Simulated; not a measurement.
# 1T-SnSe2 bilayer, AA: gap against applied field, fitted and tested on a withheld row

System: 1T-SnSe2 bilayer, AA, 4 Se and 2 Sn in the cell. Cell as run: a = 3.835, b = 3.835, c = 27.184 Å, angles 90.0, 90.0, 120.0°, 6 atoms. From the study “1T-SnSe2 bilayer (AA) in a perpendicular field”.

Method: plane-wave DFT, PBE-D3(BJ), built-in PAW; response to a field along the normal, atoms held. The program's warnings: xc potential rough in thin density. Semilocal functionals give gaps that are too small, and excitons are not included. Spin-orbit coupling is left out, which matters for the bands of elements this heavy.

The smaller of the gaps on the path and on the k-mesh, counted as 0 under 0.03 eV.

The table, with one value held back:

```tsv
applied field (V/Å)	gap (eV)
-0.1	0.6496
0	?
0.1	0.6496
0.2	0.6361
0.3	0.6146
```

**Question.** Choose a law, fit it, and give the withheld gap (applied field = 0 V/Å).

**Law.** A field shifts band edges to first order where they sit on different layers and to second order through mixing, so the gap is fitted as a parabola in the field. In symbols, E_g = c0 + c1 F + c2 F², with gap in eV.

**Fit.** Least squares on 4 rows gives c0 = 0.653873, c1 = -9.5455e-4 and c2 = -0.434091.

```tsv
applied field (V/Å)	computed	fit	computed − fit
-0.1	0.6496	0.64963	-0.00003
0.1	0.6496	0.64944	0.00016
0.2	0.6361	0.63632	-0.00022
0.3	0.6146	0.61452	0.00008
```

The linear term is -9.6e-4 eV per V/Å and the quadratic one -0.434 eV per (V/Å)².

**Prediction.** At applied field = 0 V/Å the law predicts 0.65387 eV. The computed value is 0.6543 eV, 0.00043 above the prediction (0.1 % of it). The row lies between fitted rows, so this is an interpolation.

Wall times in the study that this comes from, which may hold more runs than are used here (PBE-D3(BJ), SnSe2, 6 atoms, k-mesh 12×12×1, cutoff 420 eV), all on 4 threads of Intel Xeon at 2.50GHz (Skylake/Cascade Lake), shared host:

| run | runs | wall time |
| --- | --- | --- |
| SCF, bands and DOS | 1 | 46 s |
| SCF and bands | 4 | 41 to 49 s each |

[Logs are printed without paths, hosts, clocks, repeated set-up lines and the standing remarks that a program may print on its own settings, such as how far it seeks lower states.]

[Hosts, paths, dates, database ids (printed as entryN), source tags and the programs' standing remarks are cut or masked in the printed files.]

[Maps of the electrostatic potential energy from the program leave out the sawtooth potential of an applied field or a dipole correction, so their vacuum need not be flat; planar profiles and work functions include it.]
